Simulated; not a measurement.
# Simulated STM of Mg(0001)-(√3×√3)R30°-H, top site, part 3 of 4

Aim: Tersoff-Hamann images and vacuum spectra of Mg(0001)-(√3×√3)R30°-H, top site.

Plane-wave DFT, PBEsol, built-in PAW (the session's first sound run).

So far, work function, upper face (eV): step 2 (relaxing the slab) 4.76.

## (3) Band densities for the images (continued)

Level of this step: plane-wave DFT, PBEsol, built-in PAW; Tersoff-Hamann images.

Band density in the ca plane at fractional y = 0.000, with atoms of Mg and H within 0.2 Å of it.

Ten steps, logarithmic in the rise over the least value, from '0' (0.00 Å⁻³) to '9' (0.14 Å⁻³), each cell a mean:
```
66654554566666555545535789742100000000000000
66665445666665556654434566532000000000000000
55666656666555556666554444321000000000000000
45566666665544456666654432210000000000000000
35566666655456456666665432100000000000000000
35566666555455456666665432100000000000000000
45556666555544555666665432100000000000000000
55556665555555555566665432100000000000000000
55555555555555555556665432100000000000000000
55555555555555555555655432100000000000000000
55555555555555555555554332110000000000000000
55555555555555555555544433211000000000000000
55555555566665555555444455431000000000000000
66655444566665555554434677642100000000000000
66654664566666555545635799752100000000000000
```
Columns run along c (16.0 Å, from fractional 0.34 to 0.95 of the cell), rows up along a (5.6 Å). Atoms in or near the plane, at fractional coordinates: Mg at (0.42, 0.00), Mg at (0.51, 0.67), Mg at (0.61, 0.00), H at (0.68, 0.00).

By hand: a state at energy E under a flat barrier decays with κ = 0.512 √(barrier in eV) Å⁻¹. For the window at +0.1 V the mean barrier is 4.75 − (+0.05) = 4.70 eV, so κ = 1.11 Å⁻¹ for states at the zone centre; the fit gives 1.26 Å⁻¹. It is larger, as for states with momentum along the surface, which decay faster.

Over the biases and setpoints the corrugation runs from 0.15 to 0.70 Å.

## (4) Another functional: hamiltonian.xc = "r2scan"

This step: plane-wave DFT, r2SCAN, built-in PAW; Tersoff-Hamann images, but for the change named below.

The geometry is kept and the functional is r2SCAN; other changes against the main runs: but for the change named below files.

The input, input.yaml:

```yaml
crystal:
  lattice:
    - [5.5598830923, 0.0, 0.0]
    - [2.7799415461, 4.815, 0.0]
    - [0.0, 0.0, 26.5736227127]
  atoms:
    - { symbol: Mg, position: [0.0, 0.33333333, 0.3198660601] }
    - { symbol: Mg, position: [0.33333333, 0.66666667, 0.3198660601] }
    - { symbol: Mg, position: [0.66666667, 0.0, 0.3198660601] }
    - { symbol: Mg, position: [0.0, 0.0, 0.4179527993] }
    - { symbol: Mg, position: [0.3333333333, 0.3333333333, 0.4179527993] }
    - { symbol: Mg, position: [0.6666666667, 0.6666666667, 0.4179527993] }
    - { symbol: Mg, position: [0.0, 0.3313403374, 0.5144498294] }
    - { symbol: Mg, position: [0.3313403374, 0.6686596626, 0.5144498294] }
    - { symbol: Mg, position: [0.6686596626, 0.0, 0.5144498294] }
    - { symbol: Mg, position: [0.0, 0.0, 0.6110700944] }
    - { symbol: Mg, position: [0.3333333333, 0.3333333333, 0.610132941] }
    - { symbol: Mg, position: [0.6666666667, 0.6666666667, 0.610132941] }
    - { symbol: H, position: [0.0, 0.0, 0.6779233249] }
kpoints:
  mp_grid: { grid: [12, 12, 1] }
hamiltonian:
  xc: r2scan
scf:
  occupations: { method: fermi_dirac, width: 0.05 }
  convergence: { dr2_threshold: 1.0e-09 }
  n_extra_bands: 26
efield:
  axis: 3
  dipole_correction: true
  ramp_position: 0.97
  ramp_width: 0.06
output:
  band_densities: [{ e_range: [-0.5, 0] }, { e_range: [0, 0.5] }]
  write_potential: true
  write_density: true
  volumetric_format: npy
basis:
  ecutwfc: "600 eV"
```

The run is started by

```console
> dft run input.yaml --threads 4 --pin off --max-ram 6144MiB --backend cpu --events-out ev --progress --plain --runs-dir out
```

Numbers of over 12 decimals in the logs are rounded to 6 here.

Log:

```text
[...]
Crystal: 13 atoms, lattice volume = 711.398 Å³
Basis set: ecut = 600 eV, 23699 PW (Γ), exchange–correlation on 180×180×864 points (64 copies of the dense FFT grid, shifted against one another)
Bands: 87, of which v1, the nominal top of the filled ones, is band 61 counted from 1 (60 counted from 0)
Symmetry: 6 space group operations
[...]
k-points: 19 of 144 (time reversal used)
[...]
SCF iter   1: F=—  HF=-23129.850978 eV  |F-HF|=—  |Δ(HF+E_count)|=         —  Δρ=4.68e-3  dr2=1.65e-1  dr2_τ=4.55e-3  ethr=1.77e-3  p=-0.164 e·Å  D=-4.18e-2 V/Å  ΔV_dip=1.11 eV  dr2_dipole=4.03e-2  V_vac-E_F(+/−)=4.93/3.82 eV  ⟨swp⟩=9.9  Hψ=7790  notcnv=0  defer=100
[...]
SCF iter  10: F=-23129.874662 eV  HF=-23129.874662 eV  |F-HF|=1.38e-10  |Δ(HF+E_count)|=  7.28e-10  Δρ=2.76e-8  dr2=1.31e-11  dr2_τ=5.46e-14  ethr=1.00e-12  p=-0.154 e·Å  D=-3.91e-2 V/Å  ΔV_dip=1.04 eV  dr2_dipole=1.60e-14  V_vac-E_F(+/−)=4.82/3.78 eV  ⟨swp⟩=3.8  Hψ=4297  notcnv=0
SCF 1 converged in 10 iterations: F = -23129.874662 eV  dr2 = 1.31e-11
[...]
SCF converged after 10 iterations
an eigenvalue changed by more than its tolerance at an iteration that met the thresholds in force, so the SCF went on 1 time: the last check found none over its tolerance
Free energy (F): -23129.874662 eV
[...]
Internal energy: -23129.817605 eV  (E = F + TS)
E sigma→0 (E₀):  -23129.846134 eV
Entropy (-TS):   -0.057057 eV (-4.389 meV/atom)
Fermi energy:    -0.390326 eV
Dipole field:    D = -0.039075 V/Å  (p = -0.153621 e·Å, saw-weighted, corrected)
Work function:   Φ+ = 4.8200 eV   Φ− = 3.7816 eV
[...]
--- Band table (eV; the first three rows and the last of 19) ---
  k-point 0: bands = [... 57 lower, -0.7388, -0.7388, -0.4499, -0.1094, -0.1094, -0.0197, -0.0056, -0.0056, ... 22 higher]
  k-point 1: bands = [... 57 lower, -0.5885, -0.5362, -0.3494, -0.2722, -0.2022, 0.0657, 0.2913, 0.5159, ... 22 higher]
  k-point 2: bands = [... 57 lower, -0.9684, -0.8400, -0.6979, -0.2922, 0.2595, 0.4109, 0.6117, 0.7493, ... 22 higher]
  k-point 18: bands = [... 57 lower, -2.1360, -0.9878, -0.9878, -0.3618, 0.7723, 0.7723, 1.2312, 1.4988, ... 22 higher]
--- Band densities, each state counted as filled ---
  window                                       electrons  max residual (eV)  cut levels
  e_range: [-0.5, 0]                            2.319444             1.6e-6           0
  e_range: [0, 0.5]                             2.819444             6.6e-6           0
```

It took 69 s on 4 threads of Intel Xeon Platinum 8375C at 2.90GHz (Ice Lake), shared host; peak memory 4.7 GiB.

Numbers from this step:

```yaml
energy_at_zero_smearing: -23129.8461 eV
work_function_upper_face: 4.820 eV
work_function_lower_face: 3.782 eV
dipole_along_the_normal: -0.1536 e·Å
decay_constant_at_minus_0p5_v: 1.315 Å⁻¹
decay_constant_at_plus_0p5_v: 1.280 Å⁻¹
step_between_the_vacuum_levels: 1.038 eV
```

Tip height over the top atom over a1 and a2. Constant current at the density 8.704e-06 e/Å^3, sample bias -0.5 V.

Ten even steps from '0' (2.31 Å) to '9' (2.87 Å):
```
99987642100000012467899
99987643100000001346789
89987653210000001235678
78887653210000000123567
67776643210000000012346
45565543210000000001234
33444432110000000000112
12233221100000000000001
00111111000000000000000
00000000000000000000000
00000000000000000000000
00000000000000000000000
00000000000000000000000
00000000000000001111100
10000000000000011222211
21000000000000112333332
33210000000000123445544
54321000000000124566666
76532100000000134567777
87653210000000134678888
98765320000000124578999
99876421000000123578999
99987532100000013467899
```
Columns: a1 from 0 to 0.978; rows upwards: a2 from 0 to 0.978.

Tip height over the top atom over a1 and a2. Constant current at the density 1.255e-05 e/Å^3, sample bias +0.5 V.

Ten even steps from '_' (2.22 Å) to '@' (2.94 Å):
```
@@@@@@%%##**==::..____________..::==**##%%@@@@
@@@@@@%%%%**++--::______________..--++**%%%%@@
@@@@@@%%%%##++==::..______________::--++##%%%%
%%%%%%%%##**++==::..______________..::==++**##
**########**++--::..________________..::==++**
++++******++==--::..________..________..::--==
--==========--::..________........______..::::
..::--------::....__________......__________..
__..............____________........__________
________..______________________..____________
______________________________________________
______________________________________________
______________________________________________
____________......______________........______
____________........__________..::::::::::....
::..__________......________..::::--====----::
==--::..______......________..::--==++++++++==
++++--::..________________....--==++****##****
##**++==::..________________..--==**####%%%%##
%%##**++==::..______________..--==**##%%%%%%%%
@@%%%%##++--::..____________..::==**##%%@@@@@@
@@@@%%##**++--..______________::==++##%%@@@@@@
@@@@@@%%##**==::..____________..--++**%%@@@@@@
```
Columns: a1 from 0 to 0.978; rows upwards: a2 from 0 to 0.978.

The work function comes to 4.82 eV, +0.07 eV from the first level.

## (5) Another functional: hamiltonian.xc = "pbe"

This step: plane-wave DFT, PBE, built-in PAW; Tersoff-Hamann images, but for the change named below.

The geometry is kept and the functional is PBE; other changes against the main runs: but for the change named below files.

Edit input.yaml of step 4 so:

```diff
@@ -22,3 +22,3 @@
 hamiltonian:
-  xc: r2scan
+  xc: pbe
 scf:
```

Log:

```text
[...]
Crystal: 13 atoms, lattice volume = 711.398 Å³
Basis set: ecut = 600 eV, 23699 PW (Γ)
Bands: 87, of which v1, the nominal top of the filled ones, is band 61 counted from 1 (60 counted from 0)
Symmetry: 6 space group operations
[...]
k-points: 19 of 144 (time reversal used)
[...]
SCF iter   1: F=—  HF=-23098.857383 eV  |F-HF|=—  |Δ(HF+E_count)|=         —  Δρ=1.23e-3  dr2=1.37e-1  ethr=1.77e-3  p=-0.164 e·Å  D=-4.18e-2 V/Å  ΔV_dip=1.11 eV  dr2_dipole=4.49e-2  V_vac-E_F(+/−)=4.91/3.80 eV  ⟨swp⟩=10.2  Hψ=7984  notcnv=0  defer=91
[...]
SCF iter   9: F=-23098.853872 eV  HF=-23098.853872 eV  |F-HF|=1.82e-11  |Δ(HF+E_count)|=   2.30e-9  Δρ=9.16e-8  dr2=1.80e-10  ethr=1.00e-12  p=-0.159 e·Å  D=-4.04e-2 V/Å  ΔV_dip=1.07 eV  dr2_dipole=3.98e-11  V_vac-E_F(+/−)=4.76/3.68 eV  ⟨swp⟩=16.9  Hψ=7455  notcnv=0
SCF 1 converged in 9 iterations: F = -23098.853872 eV  dr2 = 1.80e-10
[...]
SCF converged after 9 iterations
Free energy (F): -23098.853872 eV
[...]
Internal energy: -23098.791907 eV  (E = F + TS)
E sigma→0 (E₀):  -23098.822890 eV
Entropy (-TS):   -0.061965 eV (-4.767 meV/atom)
Fermi energy:    -0.345534 eV
Dipole field:    D = -0.040412 V/Å  (p = -0.158876 e·Å, saw-weighted, corrected)
Work function:   Φ+ = 4.7582 eV   Φ− = 3.6843 eV
[...]
--- Band table (eV; the first three rows and the last of 19) ---
  k-point 0: bands = [... 57 lower, -0.7176, -0.7176, -0.4122, -0.0127, -0.0127, -0.0056, 0.0315, 0.0315, ... 22 higher]
  k-point 1: bands = [... 57 lower, -0.5273, -0.4438, -0.3021, -0.1974, -0.1866, 0.1187, 0.3033, 0.5530, ... 22 higher]
  k-point 2: bands = [... 57 lower, -0.8291, -0.7935, -0.6272, -0.2370, 0.2729, 0.4483, 0.5726, 0.6910, ... 22 higher]
  k-point 18: bands = [... 57 lower, -1.9576, -0.9414, -0.9414, -0.3067, 0.7787, 0.7787, 1.1945, 1.3914, ... 22 higher]
--- Band densities, each state counted as filled ---
  window                                       electrons  max residual (eV)  cut levels
  e_range: [-0.5, 0]                            2.555556             3.6e-6           0
  e_range: [0, 0.5]                             3.027778             4.6e-5           0
```

The job ended after 42 s (4 threads; peak memory 3.5 GiB; 2.7 min of CPU time).

Numbers from this step:

* energy at zero smearing: -23098.8229 eV
* work function, upper face: 4.758 eV
* work function, lower face: 3.684 eV
* dipole along the normal: -0.1589 e·Å
* decay constant at -0.5 V: 1.295 Å⁻¹
* decay constant at +0.5 V: 1.250 Å⁻¹
* step between the vacuum levels: 1.074 eV

Tip height over the top atom over a1 and a2. Constant current at the density 1.112e-05 e/Å^3, sample bias -0.5 V.

Ten even steps from '0' (2.26 Å) to '9' (2.90 Å):
```
99987643100000013467899
99988653210000012356889
89988754210000001245788
88887654210000000124567
67777654210000000112456
55666543211000000001234
34454443210000000000123
22333332110000000000011
11122221100000000000000
00011111000000000000000
00000000000000000000000
00000000000000000000000
00000000000000000010000
00000000000000011111110
11000000000000112222221
22100000000001123344433
43210000000001234455554
65421100000001234566766
76543100000001234677887
87654210000001235678888
98865421000000134678999
99876532000000124578999
99987642100000123568899
```
Columns: a1 from 0 to 0.978; rows upwards: a2 from 0 to 0.978.

Tip height over the top atom over a1 and a2. Constant current at the density 1.525e-05 e/Å^3, sample bias +0.5 V.

Ten even steps from '_' (2.24 Å) to '@' (2.94 Å):
```
@@@@@@%%##**==::..____________..::==**##%%@@@@
@@@@@@%%%%**++--::______________..--++**##%%@@
%%@@@@%%##**++==::..____________..::--++**%%%%
%%%%%%%%##**++==::..______________..::==++**##
**######****++--::..________________..::==++**
++++******++==--::..__________________..::--==
--==========--::....____________________..::::
..::--------::....__________________________..
__......::......______________________________
________....__________________________________
______________________________________________
______________________________________________
______________________________________________
________________________________..........____
..__________________________....::::::::::....
::..________________________..::::--====----::
==--::..__________________....::--==++++++++==
++==--::..________________....--==++**********
##**++==::..______________..::--==**####%%####
%%##**++==::..______________..--==**##%%%%%%%%
@@%%%%**++--::..____________..::==**##%%@@@@@@
@@@@%%##**++--..______________::==++##%%@@@@@@
@@@@@@%%##++==::..____________..--++**##%%@@@@
```
Columns: a1 from 0 to 0.978; rows upwards: a2 from 0 to 0.978.

The work function comes to 4.76 eV, +0.01 eV from the first level.

(Part 3 of 4 ends here.)

[Logs are printed without paths, hosts, clocks, repeated set-up lines and the standing remarks that a program may print on its own settings, such as how far it seeks lower states.]

[Hosts, paths, dates, database ids (printed as entryN), source tags and the programs' standing remarks are cut or masked in the printed files.]
